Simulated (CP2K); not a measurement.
## Core excitations of thieno[3,2-b]thiophene

Wanted: line positions and strengths at the C K edge of thieno[3,2-b]thiophene.

Program: CP2K 2026.2. Level of theory: linear-response TDDFT with core-valence separation, all-electron GAPW. Results are calculated unless marked as measured.

### Step 1. The structure

Bond lengths: C1–C2 1.376 Å, C2–S3 1.714 Å, S3–C4 1.745 Å, C4–C5 1.428 Å, C5–C6 1.376 Å, C6–S7 1.714 Å, C1–C8 1.428 Å, C4–C8 1.369 Å, S7–C8 1.745 Å, C1–H9 1.082 Å, C2–H10 1.082 Å, C5–H11 1.082 Å, C6–H12 1.082 Å. Angles: C1–C2–S3 114.0°, C1–C2–H10 127.1°, S3–C2–H10 118.9°, C2–C1–C8 110.7°, C2–C1–H9 124.4°, C8–C1–H9 124.9°, C2–S3–C4 90.2°, S3–C4–C5 135.0°, S3–C4–C8 112.0°, C5–C4–C8 113.0°, C4–C5–C6 110.7°, C4–C5–H11 124.9°, C6–C5–H11 124.4°, C5–C6–S7 114.0°.

### Step 2. Relaxing the start structure

The start structure is a rough guess, built from the bonding pattern.

Contents of run.inp:

```
&GLOBAL
  PROJECT mol
  RUN_TYPE GEO_OPT
  PRINT_LEVEL LOW
  PREFERRED_DIAG_LIBRARY SCALAPACK
&END GLOBAL
&MOTION
  &GEO_OPT
    OPTIMIZER BFGS
    MAX_ITER 60
    MAX_FORCE 6.0E-4
    MAX_DR 6.0E-3
    RMS_DR 3.0E-3
  &END GEO_OPT
&END MOTION
&FORCE_EVAL
  &DFT
    BASIS_SET_FILE_NAME BASIS_MOLOPT_UZH
    POTENTIAL_FILE_NAME POTENTIAL_UZH
    CHARGE 0
    &MGRID
      CUTOFF 320
      REL_CUTOFF 40
    &END MGRID
    &SCF
      EPS_SCF 1.0E-6
      MAX_SCF 60
    &END SCF
    &XC
      &XC_FUNCTIONAL PBE
      &END XC_FUNCTIONAL
    &END XC
  &END DFT
  &SUBSYS
    &CELL
      ABC 14 14 14
      PERIODIC XYZ
    &END CELL
    &TOPOLOGY
      &CENTER_COORDINATES
      &END CENTER_COORDINATES
    &END TOPOLOGY
    &COORD
      C     1.584000   -0.138600    0.862400
      C     2.255900    0.025000   -0.327200
      S     1.231000    0.229100   -1.685700
      C    -0.171700    0.095400   -0.655600
      C    -1.584000    0.138600   -0.862400
      C    -2.255900   -0.025000    0.327200
      S    -1.231000   -0.229100    1.685700
      C     0.171700   -0.095400    0.655600
      H     2.065100   -0.280400    1.821500
      H     3.327500    0.035800   -0.474700
      H    -2.065100    0.280400   -1.821500
      H    -3.327500   -0.035800    0.474700
    &END COORD
    &KIND C
      BASIS_SET TZV2P-MOLOPT-PBE-GTH-q4
      POTENTIAL GTH-PBE-q4
    &END KIND
    &KIND S
      BASIS_SET TZV2P-MOLOPT-PBE-GTH-q6
      POTENTIAL GTH-PBE-q6
    &END KIND
    &KIND H
      BASIS_SET TZV2P-MOLOPT-PBE-GTH-q1
      POTENTIAL GTH-PBE-q1
    &END KIND
  &END SUBSYS
&END FORCE_EVAL
```

Launch:

```sh
$ OMP_NUM_THREADS=2 cp2k.psmp -i run.inp -o run.out
```

Numbers of over 12 decimals in the logs are rounded to 6 here.

The program printed:

```text
 [... set-up and first SCF ...]
    15 DIIS/Diag.  0.83E-06    1.8     0.00000086       -56.8904419587 -6.66E-12
  *** SCF run converged in    15 steps ***
  Electronic density on regular grids:        -40.0000000000        0.0000000000
  Core density on regular grids:               39.9999999965       -0.0000000035
  Total charge density on r-space grids:       -0.0000000035
  Total charge density g-space grids:          -0.0000000035
  Overlap energy of the core charge distribution:               2.93816e-06
[...]
Total charge density on r-space grids:       -0.0000000035
  Total charge density g-space grids:          -0.0000000035
  Overlap energy of the core charge distribution:               2.54952e-06
  Self energy of the core charge distribution:               -133.961383
  Core Hamiltonian energy:                                     37.666397
  Hartree energy:                                              55.738421
  Exchange-correlation energy:                                -16.335915
  Total energy:                                               -56.892478
 ENERGY| Total FORCE_EVAL ( QS ) energy [hartree]            -56.892478
```

Wall time 2.3 min (2 threads of Arm Neoverse V1, shared host); peak memory 1.5 GiB; 3.9 min of CPU time.

The optimisation converged. Bond lengths (Å): C1–C2 1.376, C1–C8 1.423, C2–S3 1.734, S3–C4 1.731, C4–C5 1.423, C4–C8 1.405, C5–C6 1.376, C6–S7 1.734, S7–C8 1.731, C–H 1.086.

### Step 3. C K edge, PBEh(45%), aug-cc-pVDZ

One atom of each bonding pattern is excited: C1 (bonded to 2 C and H), counted 2 times, C2 (bonded to C, S and H), counted 2 times and C4 (bonded to 2 C and S), counted 2 times.

Contents of run.inp:

```
&GLOBAL
  PROJECT mol
  RUN_TYPE ENERGY
  PRINT_LEVEL LOW
  PREFERRED_DIAG_LIBRARY SCALAPACK
&END GLOBAL
&FORCE_EVAL
  &DFT
    BASIS_SET_FILE_NAME EMSL_BASIS_SETS
    POTENTIAL_FILE_NAME POTENTIAL
    AUTO_BASIS RI_XAS MEDIUM
    CHARGE 0
    &MGRID
      CUTOFF 300
      REL_CUTOFF 50
      NGRIDS 5
    &END MGRID
    &QS
      METHOD GAPW
    &END QS
    &POISSON
      PERIODIC NONE
      PSOLVER WAVELET
    &END POISSON
    &SCF
      SCF_GUESS ATOMIC
      EPS_SCF 1.0E-07
      MAX_SCF 60
    &END SCF
    &XC
      &XC_FUNCTIONAL
        &HYB_GGA_XC_PBEH
          _BETA 0.45
        &END HYB_GGA_XC_PBEH
      &END XC_FUNCTIONAL
      &HF
        FRACTION 0.45
        &MEMORY
          MAX_MEMORY 3600
        &END MEMORY
      &END HF
    &END XC
    &XAS_TDP
      &DONOR_STATES
        DEFINE_EXCITED BY_INDEX
        ATOM_LIST 1 2 4
        STATE_TYPES 1s 1s 1s
        N_SEARCH 16
        LOCALIZE
      &END DONOR_STATES
      TAMM_DANCOFF T
      N_EXCITED 30
      GRID C 150 200
      &KERNEL
        RI_REGION 3
        &XC_FUNCTIONAL
          &HYB_GGA_XC_PBEH
            _BETA 0.45
          &END HYB_GGA_XC_PBEH
        &END XC_FUNCTIONAL
        &EXACT_EXCHANGE
          FRACTION 0.45
        &END EXACT_EXCHANGE
      &END KERNEL
    &END XAS_TDP
    &LOCALIZE
    &END LOCALIZE
  &END DFT
  &SUBSYS
    &CELL
      ABC 15 15 15
      PERIODIC NONE
    &END CELL
    &TOPOLOGY
      &CENTER_COORDINATES
      &END CENTER_COORDINATES
    &END TOPOLOGY
    &COORD
      C     1.594872   -0.140956    0.872635
      C     2.267949    0.021757   -0.316043
      S     1.214134    0.227397   -1.677156
      C    -0.187056    0.097511   -0.669914
      C    -1.594872    0.140956   -0.872635
      C    -2.267949   -0.021757    0.316043
      S    -1.214134   -0.227397    1.677156
      C     0.187056   -0.097511    0.669914
      H     2.090591   -0.282143    1.829935
      H     3.342763    0.034562   -0.472049
      H    -2.090591    0.282143   -1.829935
      H    -3.342763   -0.034562    0.472049
    &END COORD
    &KIND C
      BASIS_SET aug-cc-pVDZ
      POTENTIAL ALL
    &END KIND
    &KIND S
      BASIS_SET aug-cc-pVDZ
      POTENTIAL ALL
    &END KIND
    &KIND H
      BASIS_SET aug-cc-pVDZ
      POTENTIAL ALL
    &END KIND
  &END SUBSYS
&END FORCE_EVAL
```

The program printed:

```text
[banner, memory and clock lines left out]
 [... set-up lines ...]
 [... banner ...]
 TOTAL NUMBERS AND MAXIMUM NUMBERS
  Total number of            - Atomic kinds:                                   3
                             - Atoms:                                         12
                             - Shell sets:                                    84
                             - Shells:                                        96
                             - Primitive Cartesian functions:                178
                             - Cartesian basis functions:                    244
                             - Spherical basis functions:                    228
  Maximum angular momentum of the orbital basis functions:                     2
 SCF PARAMETERS         Density guess:                                    ATOMIC
                        max_scf:                                              60
                        max_scf_history:                                       0
                        max_diis:                                              4
                        eps_scf:                                        1.00E-07
                        eps_scf_history:                                0.00E+00
                        eps_diis:                                       1.00E-01
                        eps_eigval:                                     1.00E-05
                        level_shift [a.u.]:                             0.000000
                        Mixing method:                           DIRECT_P_MIXING
                        No outer SCF
 Extrapolation method: initial_guess
 Number of electrons:                                                         72
 Number of occupied orbitals:                                                 36
 Number of molecular orbitals:                                                36
 Number of orbital functions:                                                228
 Number of independent orbital functions:                                    228
 SCF WAVEFUNCTION OPTIMIZATION
  Step     Update method      Time    Convergence         Total energy    Change
     1 P_Mix/Diag. 0.40E+00   33.5     1.04641855     -1029.7003205364 -1.03E+03
     2 P_Mix/Diag. 0.40E+00    5.2     0.61382129     -1028.3330504662  1.37E+00
     3 P_Mix/Diag. 0.40E+00    5.2     0.37732316     -1027.6866794434  6.46E-01
     4 P_Mix/Diag. 0.40E+00    5.2     0.23887511     -1027.3633330013  3.23E-01
     5 P_Mix/Diag. 0.40E+00    5.2     0.15165805     -1027.1931808881  1.70E-01
     6 P_Mix/Diag. 0.40E+00    5.2     0.09669885     -1027.0999407739  9.32E-02
     7 DIIS/Diag.  0.27E-02    5.2     0.07484106     -1027.0472954227  5.26E-02
     8 DIIS/Diag.  0.31E-03    5.1     0.00067187     -1026.9733137748  7.40E-02
     9 DIIS/Diag.  0.42E-03    5.2     0.00212089     -1026.9733127910  9.84E-07
    10 DIIS/Diag.  0.31E-03    5.2     0.00086861     -1026.9733147126 -1.92E-06
    11 DIIS/Diag.  0.37E-04    5.3     0.00011604     -1026.9733150736 -3.61E-07
    12 DIIS/Diag.  0.75E-05    5.2     0.00002836     -1026.9733150802 -6.59E-09
    13 DIIS/Diag.  0.73E-05    5.2     0.00000807     -1026.9733150804 -2.11E-10
    14 DIIS/Diag.  0.12E-05    5.1     0.00000227     -1026.9733150806 -1.21E-10
    15 DIIS/Diag.  0.43E-06    5.1     0.00000069     -1026.9733150806 -5.00E-12
    16 DIIS/Diag.  0.12E-06    5.1     0.00000010     -1026.9733150806 -2.27E-13
  *** SCF run converged in    16 steps ***
  Electronic density on regular grids:        -46.9874857745       25.0125142255
  Core density on regular grids:               72.0000000000       -0.0000000000
  Hard and soft densities (Lebedev):         -297.4421193797     -272.4296054330
  Total Rho_soft + Rho1_hard - Rho1_soft      -71.9999997211
  Total charge density (r-space):               0.0000002789
  Total Rho_soft + Rho0_soft (g-space):         0.0000005584
  Overlap energy of the core charge distribution:               1.01942e-05
  Self energy of the core charge distribution:               -524.205360
  Core Hamiltonian energy:                                   -498.924186
  Hartree energy:                                             165.002631
  Exchange-correlation energy:                                -13.300575
  Hartree-Fock Exchange energy:                               -37.162006
  GAPW| Exc from hard and soft atomic rho1:                   -34.515347
  GAPW| local Eh = 1 center integrals:                        -83.868482
  Total energy:                                             -1026.973315
  !===========================================================================!
  !                              XAS TDP                                      !
  !    Starting TDDFPT driven X-rays absorption spectroscopy calculations     !
  !===========================================================================!
  # Create and initialize the XAS_TDP environment
 LOCALIZE| The spread relative to a set of orbitals is computed
 LOCALIZE| Orbitals to be localized: Those with index between          1 and       16
 LOCALIZE| Spread defined by the Berry phase operator
 LOCALIZE| Optimal unitary transformation generated by Jacobi algorithm
  XAS_TDP| Reference calculation: Restricted Closed-Shell Kohn-Sham
  XAS_TDP| Tamm-Dancoff Approximation (TDA): On
  XAS_TDP| Transition Dipole Representation: VELOCITY
  XAS_TDP| EPS_PGF_XAS: 1.0E-05 (= EPS_PGF_ORB)
  XAS_TDP| EPS_FILTER: 1.0E-10
  XAS_TDP| Radial Grid(s) Info: Kind,  na,  nr
                                   C, 150, 200
  XAS_TDP| RI Region's Radius:  3.00 Ang
  XAS_TDP| XC Kernel Functional(s) used for the kernel:
 [... set-up lines ...]
  XAS_TDP| Exact Exchange Kernel: Yes
  EXACT_EXCHANGE| Scale: 0.450
  EXACT_EXCHANGE| Potential : Coulomb
  EXACT_EXCHANGE| EPS_SCREENING: 1.0E-08
  XAS_TDP| Overlap matrix occupation:  1.00
  # Localizing core orbitals for better identification
    Spread Functional     sum_in -w_i ln(|z_in|^2)    sum_in w_i(1-|z_in|^2)
                          sum_in w_i(1-|z_in|^2)/n
    Initial Spread (Berry) :               243.0668464248      189.0699739539
                                            11.8168733721
    Localization by iterative Jacobi rotation
    Localization  for spin   1 converged in   5046 iterations
    Spread Functional     sum_in -w_i ln(|z_in|^2)    sum_in w_i(1-|z_in|^2)
                          sum_in w_i(1-|z_in|^2)/n
    Total Spread (Berry) :                   2.2045050241        2.2014287532
                                             0.1375892971
  # Diagonalize localized MOs wrt the KS matrix in the subspace of each excited
    atom for better donor state identification.
  # Assign the relevant subset of the   16  lowest energy MOs to excited atoms
                    Associated    Associated        Distance to   MO spread (Ang^2)
  Spin  MO index    atom index     atom kind    MO center (Ang)   -w_i ln(|z_ij|^2)
     1         3             2             C          2.993E-05           2.756E-02
     1         5             4             C          2.030E-05           2.757E-02
     1         7             1             C          2.324E-05           2.757E-02
  # Integrating the xc kernel on the atomic grids ...
      Excited atom, natoms in RI_REGION:
                 1                    8
                 2                    7
                 4                    9
  # Computing the RI 3-center Coulomb integrals ...
  # Computing the RI 3-center Exchange integrals for batch    1(/   2) of 2 atoms of kind: C
  # Start of calculations for donor state of type 1s for atom   2 of kind C
    The following localized MO(s) have been associated with the donor state(s)
    based on the overlap with the components of a minimal STO basis:
                                             Spin   MO index     overlap(sum)
                                                1          3          0.98194
    The next best overlap for spin 1 is 0.00000 for MO with index    1
    Mulliken population analysis retricted to the associated MO(s) yields:
                                                  Spin  MO index     charge
                                                     1         3      0.981
    Calculations done:
    First singlet XAS excitation energy (eV):                281.866535
  # Start of calculations for donor state of type 1s for atom   4 of kind C
    The following localized MO(s) have been associated with the donor state(s)
    based on the overlap with the components of a minimal STO basis:
                                             Spin   MO index     overlap(sum)
                                                1          5          0.97612
    The next best overlap for spin 1 is 0.00000 for MO with index    1
    Mulliken population analysis retricted to the associated MO(s) yields:
                                                  Spin  MO index     charge
                                                     1         5      0.974
    Calculations done:
    First singlet XAS excitation energy (eV):                282.486454
  # Computing the RI 3-center Exchange integrals for batch    2(/   2) of 1 atoms of kind: C
  # Start of calculations for donor state of type 1s for atom   1 of kind C
    The following localized MO(s) have been associated with the donor state(s)
    based on the overlap with the components of a minimal STO basis:
                                             Spin   MO index     overlap(sum)
                                                1          7          0.97920
    The next best overlap for spin 1 is 0.00000 for MO with index    1
    Mulliken population analysis retricted to the associated MO(s) yields:
                                                  Spin  MO index     charge
                                                     1         7      0.978
    Calculations done:
    First singlet XAS excitation energy (eV):                281.843731
  !===========================================================================!
  !     End of TDDFPT driven X-rays absorption spectroscopy calculations      !
  !===========================================================================!
 ENERGY| Total FORCE_EVAL ( QS ) energy [hartree]          -1026.973315
```

The job ended after 2.2 min (2 threads; peak memory 3.2 GiB).

228 basis functions. The leading line of an atom is its first one with 35 % of the strongest within 2.5 eV of its lowest line over the strength cut. The first lines with a strength over 0.0015, states within 0.01 eV together:

```csv
atom,energy (eV),states,"strength, one atom"
"C1 (bonded to 2 C and H), 2 alike",281.84,1,0.0453
,284.21,1,0.0079
,284.54,1,0.0114
,285.14,1,0.0041
,285.80,1,0.0027
,286.00,1,0.0036
,286.24,1,0.0021
"C2 (bonded to C, S and H), 2 alike",281.87,1,0.0501
,284.34,1,0.0336
,285.07,1,0.0133
,285.91,1,0.0032
,286.20,1,0.0029
,287.10,1,0.0019
,287.20,1,0.0026
"C4 (bonded to 2 C and S), 2 alike",282.49,1,0.0443
,284.28,1,0.0322
,284.60,1,0.0089
,285.76,1,0.0026
,285.78,1,0.0071
,286.36,1,0.0019
,286.53,1,0.0017
```

On this uncorrected scale the thresholds (GW2X ionisation energy less its shift, from the run below) lie at C1 286.5, C2 287.0 and C4 287.0 eV; lines above them are discretised continuum.

Broadened with Gaussians of full width 0.5 eV, alike atoms added (oscillator strength per eV; rows of zeros left out):

```csv
E (eV),sum,C1,C2,C4
281.25,0.006,0.004,0.003,0.000
281.50,0.089,0.046,0.043,0.000
281.75,0.315,0.154,0.161,0.000
282.00,0.296,0.130,0.154,0.012
282.25,0.155,0.028,0.037,0.090
282.50,0.169,0.001,0.002,0.165
282.75,0.077,0.000,0.000,0.077
283.00,0.009,0.000,0.000,0.009
283.75,0.011,0.003,0.003,0.006
284.00,0.108,0.020,0.035,0.052
284.25,0.290,0.046,0.115,0.128
284.50,0.250,0.054,0.097,0.100
284.75,0.102,0.030,0.036,0.036
285.00,0.071,0.017,0.048,0.006
285.25,0.054,0.016,0.035,0.003
285.50,0.045,0.014,0.011,0.019
285.75,0.079,0.023,0.014,0.042
286.00,0.074,0.026,0.020,0.028
286.25,0.053,0.021,0.016,0.016
286.50,0.051,0.021,0.011,0.018
286.75,0.053,0.020,0.015,0.018
287.00,0.046,0.010,0.021,0.015
287.25,0.041,0.012,0.020,0.008
287.50,0.051,0.029,0.017,0.005
287.75,0.075,0.034,0.029,0.012
288.00,0.071,0.024,0.030,0.018
288.25,0.054,0.024,0.017,0.013
288.50,0.050,0.027,0.010,0.013
288.75,0.049,0.017,0.013,0.019
289.00,0.051,0.008,0.019,0.024
289.25,0.046,0.009,0.019,0.019
289.50,0.047,0.021,0.015,0.011
```

(Part 1 of 2 ends here.)

[Banner, clock and machine lines of the logs are left out without a mark of their own.]

[Logs are printed without paths, hosts, clocks, repeated set-up lines and the standing remarks that a program may print on its own settings, such as how far it seeks lower states.]

[Hosts, paths, dates, database ids (printed as entryN), source tags and the programs' standing remarks are cut or masked in the printed files.]
